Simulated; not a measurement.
## One crystal, many levels of theory: HfS2/HfS2 (1T bilayer)

What gap does each level of theory give for HfS2/HfS2 (1T bilayer), and in what time?

Calculated with an electronic-structure code; density functionals, hybrids and G0W0, plane waves, PAW.

**1. Set-up**

The cell holds 6 atoms: 2 Hf and 4 S. Its edges and angles: a = 3.569 Å, b = 3.569 Å, c = 41.200 Å, α = 90.0°, β = 90.0°, γ = 120.0°. Regions: layer 1 (HfS2), 3 atoms (1 Hf and 2 S); layer 2 (HfS2), 3 atoms (1 Hf and 2 S). Vacuum lies along c.

The structure was relaxed with PBEsol-D3(BJ). In the band run's own cell and settings the largest force is 0.07 eV/Å. The runs that relaxed it are not among those shown. Spin-orbit coupling is left out unless a step names it. The Coulomb interaction is cut off across the vacuum.

The logs state that the PAW files were generated under PBE.

**2. PBEsol on the 6×6×1 mesh**

Levels along a band path and on the mesh show where this functional puts the band edges.

This step: DFT, PBEsol, plane waves, PAW; PAW set soft_1.

File input.yaml:

```yaml
crystal:
  lattice:
    - [3.5688678233, 0.0, 0.0]
    - [-1.7844339116, 3.0907301977, 0.0]
    - [0.0, 0.0, 41.2]
  atoms:
    - { symbol: Hf, position: [0.0, 0.0, 0.4258347697] }
    - { symbol: S, position: [0.3333333333, 0.6666666667, 0.4609932661] }
    - { symbol: S, position: [0.6666666667, 0.3333333333, 0.3905343352] }
    - { symbol: Hf, position: [0.6666666667, 0.3333333333, 0.5741652303] }
    - { symbol: S, position: [0.0, 0.0, 0.6094656648] }
    - { symbol: S, position: [0.3333333333, 0.6666666667, 0.5390067339] }
  periodic: [true, true, false]
kpoints:
  mp_grid: { grid: [6, 6, 1] }
  band_path:
    path:
      - [0, 0, 0]
      - [0.5, 0, 0]
      - [0.3333333333333, 0.3333333333333, 0]
      - [0, 0, 0]
    npoints: 10
hamiltonian:
  xc: pbesol
  pseudopotentials: { kind: paw, paw: { folder: soft_1 }, xc_functional: pbe }
scf:
  occupations: { method: fermi_dirac, width: 0.02 }
  n_extra_bands: 6
output:
  eigenvalues: true
  forces: true
  stress: true
  write_density: true
  write_potential: true
  elf: true
  volumetric_format: npy
```

Command:

```
$ dft run input.yaml --threads 8 --pin off --max-ram 17510MiB --backend cpu --events-out ev --progress --plain --runs-dir out
```

Numbers of over 12 decimals in the logs are rounded to 6 here.

Log:

```text
scf.n_extra_bands = 6 over 38 filled bands (N_el = 76.0): the run solves 44 bands
Engine: dft, aarch64-unknown-linux-gnu
Pseudopotentials: kind: paw
Pseudopotential: Hf, paw, valence charge 26, recommended cutoff 420 eV (normal), soft_1/Hf.paw
Pseudopotential: S, paw, valence charge 6, recommended cutoff 420 eV (normal), soft_1/S.paw
Functional definition: PBEsol
  exchange = pbesol_x
  correlation = pbesol_c
Crystal: 6 atoms, lattice volume = 454.453 Å³
Basis set: ecut = 420 eV, 8759 PW (Γ), exchange–correlation on 48×48×576 points (8 copies of the dense FFT grid, shifted against one another)
Bands: 44, of which v1, the nominal top of the filled ones, is band 38 counted from 1 (37 counted from 0)
Symmetry: 12 space group operations
Space group: P-3m1 (ITA 164), of the structure as read, at distance tolerance 7.7e-5 Å
k-points: 7 of 36
Non-local potential: Hf, projectors of the file, l = 0: 3, l = 1: 2, l = 2: 2, l = 3: 3
Non-local potential: S, projectors of the file, l = 0: 2, l = 1: 2, l = 2: 1
PAW form: soft (Blöchl's): semilocal exchange-correlation on the pseudo side does not see the compensation charge
PAW frozen core: Hf, regenerated for the run's functional, and the local potential with it (the file was generated under x = pbe(κ = 0.804, μ = 0.219515), c = pbe(β = 0.066725))
PAW frozen core: S, regenerated for the run's functional, and the local potential with it (the file was generated under x = pbe(κ = 0.804, μ = 0.219515), c = pbe(β = 0.066725))
PAW one-centre angular grid: Hf, 590 points (default); XC on 64 Gauss nodes
PAW one-centre angular grid: S, 110 points (default); XC on 64 Gauss nodes
Initial density: superposition of atomic densities (neutral atoms: chi_scale 0, normalization atom)
Initial wavefunctions: pseudopotential atomic-orbital guess
Functional: x = pbesol(κ = 0.804, μ = 0.123457), c = pbesol(β = 0.046)
SCF iter   1: F=—  HF=-34748.141082 eV  |F-HF|=—  |Δ(HF+E_count)|=         —  Δρ=2.69e-2  dr2=4.90e0  ethr=3.10e-3  ⟨swp⟩=17.0  Hψ=2098  notcnv=0
preconditioner: auto → Resta (q_TF=auto, 2.025 Å⁻¹)  ε∞=2.5  [insulator: Δε(μ)=1.726 eV  Ē_g=10.946 eV  σ=0.020 eV  W_gap=1.00  n_scr=26 (ndim 8)  ℏωp=13.5 eV  f_vac=0.695  D(μ)=0.00/eV (n_scr^D=0)  ε∞_Penn≈2.5  vacuum switching on, ρ_ref=8.7e-3 e/Å³]
SCF iter   2: F=—  HF=-34746.696370 eV  |F-HF|=—  |Δ(HF+E_count)|=    1.44e0  Δρ=1.05e-2  dr2=5.65e-1  ethr=3.10e-3  ⟨swp⟩=4.3  Hψ=735  notcnv=0  defer=11
SCF iter   3: F=—  HF=-34746.578627 eV  |F-HF|=—  |Δ(HF+E_count)|=   1.18e-1  Δρ=5.08e-3  dr2=1.10e-1  ethr=7.43e-4  ⟨swp⟩=3.4  Hψ=717  notcnv=0  defer=11
SCF iter   4: F=—  HF=-34746.567688 eV  |F-HF|=—  |Δ(HF+E_count)|=   1.09e-2  Δρ=2.13e-3  dr2=1.41e-2  ethr=1.45e-4  ⟨swp⟩=3.6  Hψ=716  notcnv=0  defer=11
SCF iter   5: F=—  HF=-34746.570283 eV  |F-HF|=—  |Δ(HF+E_count)|=   2.59e-3  Δρ=5.97e-4  dr2=1.13e-2  ethr=1.85e-5  ⟨swp⟩=3.7  Hψ=724  notcnv=0  defer=11
SCF iter   6: F=—  HF=-34746.568993 eV  |F-HF|=—  |Δ(HF+E_count)|=   1.29e-3  Δρ=2.26e-4  dr2=9.31e-4  ethr=1.49e-5  ⟨swp⟩=3.1  Hψ=517  notcnv=0  defer=11
SCF iter   7: F=—  HF=-34746.568989 eV  |F-HF|=—  |Δ(HF+E_count)|=   4.45e-6  Δρ=1.18e-4  dr2=6.03e-5  ethr=1.23e-6  ⟨swp⟩=3.1  Hψ=694  notcnv=0  defer=11
SCF iter   8: F=—  HF=-34746.569179 eV  |F-HF|=—  |Δ(HF+E_count)|=   1.90e-4  Δρ=4.76e-5  dr2=1.40e-5  ethr=7.93e-8  ⟨swp⟩=3.0  Hψ=688  notcnv=0  defer=11
SCF iter   9: F=—  HF=-34746.569195 eV  |F-HF|=—  |Δ(HF+E_count)|=   1.67e-5  Δρ=9.29e-6  dr2=5.35e-7  ethr=1.84e-8  ⟨swp⟩=3.0  Hψ=685  notcnv=0  defer=11
SCF iter  10: F=-34746.569196 eV  HF=-34746.569196 eV  |F-HF|=8.33e-9  |Δ(HF+E_count)|=   3.52e-7  Δρ=3.04e-6  dr2=3.23e-8  ethr=1.32e-10  ⟨swp⟩=29.3  Hψ=3987  notcnv=0
SCF 1 converged in 10 iterations: F = -34746.569196 eV  dr2 = 3.23e-8
[...]
NSCF: frozen V_eff on 31 k-points
WARN: The input density's exchange-correlation potential varies sharply where the density is thin. Do not read a vacuum level from v_tot or v_xc, or from such a field of the output density. On a cell that repeats whose density bears no net charge and no dipole along the vacuum's axis use v_es (v_loc + v_h of the components); under efield.dipole_correction with no amplitude use v_es + v_field, which holds any external [...]
SCF converged after 10 iterations
Free energy (F): -34746.569196 eV
Harris-Foulkes:  -34746.569196 eV  (|F-HF|=8.33e-9)
Internal energy: -34746.569196 eV  (E = F + TS)
E sigma→0 (E₀):  -34746.569196 eV
Fermi energy:    -5.791691 eV
--- Per-component energies (eV) ---
  E_band       = -1574.397439
  E_kinetic    = 1236.323444
  E_local      = -332373.973014  (includes V_loc(G=0)·N_el)
  E_nonlocal   = 274.867554
  E_hartree    = 165146.425331
  E_xc         = -881.034478
  E_vxc        = -839.198009  (∫ρ·V_xc dr)
  E_paw        = -17523.439898  (= ΣΔE_a)
  E_vpaw       = -165.236524  (= ΣTr[D̂ρ^β])
  E_aug_tail   = 0.000174  (compensation charges beyond the density's cutoff)
  E_ewald      = 149371.511782
  E_core_change = 2.749910  (= ΣΔE_core)
  E_smearing   = -0.000000  (= −TS)
  E_closure    = -0.000000  (closes the sum)
  Σ components = -34746.569196   (vs F -34746.569196, Δ=0.00e0)
--- Forces (eV/Å), atoms counted from 1 ---
  atom   1  Hf     0.00000000    -0.00000000    -0.07222519
  atom   2  S      0.00000000    -0.00000000    -0.03219631
  atom   3  S     -0.00000000     0.00000000    -0.05508497
  atom   4  Hf    -0.00000000     0.00000000     0.07222519
  atom   5  S      0.00000000    -0.00000000     0.05508497
  atom   6  S     -0.00000000     0.00000000     0.03219631
  max |Σ_I F_I| component: 2.78e-17 eV/Å
--- 2D stress c σ (N/m, compression-positive) ---
        2.167857       0.000000       0.000000
        0.000000       2.167857       0.000000
        0.000000       0.000000       0.000000
  P = ½ c Tr σ = 2.1679 N/m
--- Band table (eV; the first three rows and the last of 7) ---
  k-point 0: bands = [... 34 lower, -6.3155, -6.3155, -6.2210, -6.2210, -4.3149, -4.3149, -4.3123, -4.3123, ... 2 higher]
  k-point 1: bands = [... 34 lower, -7.2364, -6.9465, -6.8673, -6.4659, -4.5115, -4.4441, -3.4941, -3.4619, ... 2 higher]
  k-point 2: bands = [... 34 lower, -7.5554, -7.4024, -7.3201, -6.9933, -5.1392, -4.9365, -2.5293, -2.4901, ... 2 higher]
  k-point 6: bands = [... 34 lower, -8.3003, -8.2135, -8.2135, -7.7334, -3.5042, -3.5042, -2.8704, -2.7034, ... 2 higher]
```

The job ended after 5 s (8 threads of Arm Neoverse V1, shared host; peak memory 1.2 GiB).

This step gave:

* filled bands: 38
* gap: 0.8666 eV
* valence top at: Γ
* conduction bottom at: M
* least direct gap: 1.738 eV
* cell height: 41.2 Å
* thickness between outer atoms: 9.020 Å
* ionisation potential (top face): 6.221 eV
* electron affinity (top face): 5.354 eV

Over mesh and path the gap is 0.867 eV, from k = Γ to k = (0.500, 0.000, 0.000). The least direct gap found is 1.738 eV, at k = (0.250, 0.000, 0.000). The program's warnings for this run: xc potential rough in thin density.

**3. PBEsol+SOC on the 6×6×1 mesh**

This run has two-component orbitals with spin-orbit coupling.

This step: DFT, PBEsol with spin-orbit coupling, plane waves, PAW; PAW set soft_1.

input.yaml, as its differences from that of step 2:

```diff
@@ -17,13 +17,16 @@
     path:
-      - [0, 0, 0]
-      - [0.5, 0, 0]
-      - [0.3333333333333, 0.3333333333333, 0]
-      - [0, 0, 0]
-    npoints: 10
+      - [0.0, 0.0, 0.0]
+      - [0.5, 0.0, 0.0]
+      - [0.3333333333, 0.3333333333, 0.0]
+      - [0.25, 0.0, 0.0]
+    npoints: 1
 hamiltonian:
   xc: pbesol
-  pseudopotentials: { kind: paw, paw: { folder: soft_1 }, xc_functional: pbe }
+  pseudopotentials: { kind: paw_fr, paw: { folder: soft_1 }, xc_functional: pbe }
 scf:
   occupations: { method: fermi_dirac, width: 0.02 }
-  n_extra_bands: 6
+  n_extra_bands: 12
+magnetization:
+  noncollinear: true
+  spin_orbit: true
 output:
@@ -32,5 +35 @@
   stress: true
-  write_density: true
-  write_potential: true
-  elf: true
-  volumetric_format: npy
```

Log:

```text
[...]
non-collinear run that drives no moment, with spin-orbit: no starting moment large enough to seed its density (crystal.atoms[].spin), no starting occupations that ask for one, no magnetisation constraint and no magnetic field, so the semilocal B_xc is pinned to zero
Crystal: 6 atoms, lattice volume = 454.453 Å³
Basis set: ecut = 420 eV, 8759 PW (Γ), exchange–correlation on 48×48×576 points (8 copies of the dense FFT grid, shifted against one another)
Bands: 88, of which v1, the nominal top of the filled ones, is band 76 counted from 1 (75 counted from 0)
Symmetry: 12 space group operations + 12 with time reversal
[...]
k-points: 7 of 36
Projection manifold: j_resolved (fully-relativistic pseudo-atomic orbitals)
[...]
atom   2  S      0.00000000    -0.00000000    -0.04644977
  atom   3  S     -0.00000000     0.00000000    -0.04094135
  atom   4  Hf    -0.00000000     0.00000000     0.07263545
  atom   5  S      0.00000000    -0.00000000     0.04094135
  atom   6  S     -0.00000000     0.00000000     0.04644977
  max |Σ_I F_I| component: 1.39e-17 eV/Å
--- 2D stress c σ (N/m, compression-positive) ---
        1.956498       0.000000       0.000000
        0.000000       1.956498       0.000000
        0.000000       0.000000       0.000000
  P = ½ c Tr σ = 1.9565 N/m
--- Band table (eV; the first three rows and the last of 7) ---
  k-point 0: bands = [... 72 lower, -6.2475, -6.2475, -6.1515, -6.1515, -4.3492, -4.3492, -4.3233, -4.3233, ... 8 higher]
  k-point 1: bands = [... 72 lower, -6.8525, -6.8525, -6.4581, -6.4581, -4.5084, -4.5084, -4.4414, -4.4414, ... 8 higher]
  k-point 2: bands = [... 72 lower, -7.2948, -7.2948, -6.9779, -6.9779, -5.1318, -5.1318, -4.9309, -4.9309, ... 8 higher]
  k-point 6: bands = [... 72 lower, -8.1775, -8.1775, -7.7286, -7.7286, -3.5092, -3.5092, -3.5084, -3.5084, ... 8 higher]
[key lines of the parts left out:]
SCF converged after 11 iterations
Magnetization: |M| = 0.0000 μB,  M = (+0.0000, +0.0000, +0.0000) μB
Free energy (F): -34783.053677 eV
Fermi energy:    -5.760446 eV
```

Elapsed: 26 s, on 8 threads; peak memory 3.2 GiB; 3.1 min of CPU time.

Numbers from this step:

```yaml
gap: 0.8039 eV
valence_top_at: Γ
conduction_bottom_at: M
least_direct_gap: 1.739 eV
cell_height: 41.2 Å
thickness_between_outer_atoms: 9.020 Å
ionisation_potential_top_face: 6.151 eV
electron_affinity_top_face: 5.348 eV
```

Over mesh and listed points the gap is 0.804 eV, from k = Γ to k = (0.500, 0.000, 0.000). The least direct gap found is 1.739 eV, at k = (0.250, 0.000, 0.000). PBEsol+SOC against PBEsol: 0.804 − 0.867 = −0.063 eV, with the same mesh, set of files (read in its fully relativistic form for the spin-orbit run) and cutoff, and both edges at the same k points. The spin-orbit run sees mesh and listed points alone, so its gap is an upper bound: the coupling can move an edge off these points, and the change over the zone, its sign included where it is small, is not known.

[end of part 1 of 2]

[Paths, hosts, dates, memory and timing lines, banners, echoed tables and standing remarks are left out of the program output.]

[Logs are printed without paths, hosts, clocks, repeated set-up lines and the standing remarks that a program may print on its own settings, such as how far it seeks lower states.]

[Runs of the session that timed out or met a known fault of the program may be left out.]

[Cells called generated may have been cut or substituted from an entry of the Crystallography Open Database or the Materials Project.]

[Hosts, paths, dates, database ids (printed as entryN), source tags and the programs' standing remarks are cut or masked in the printed files.]
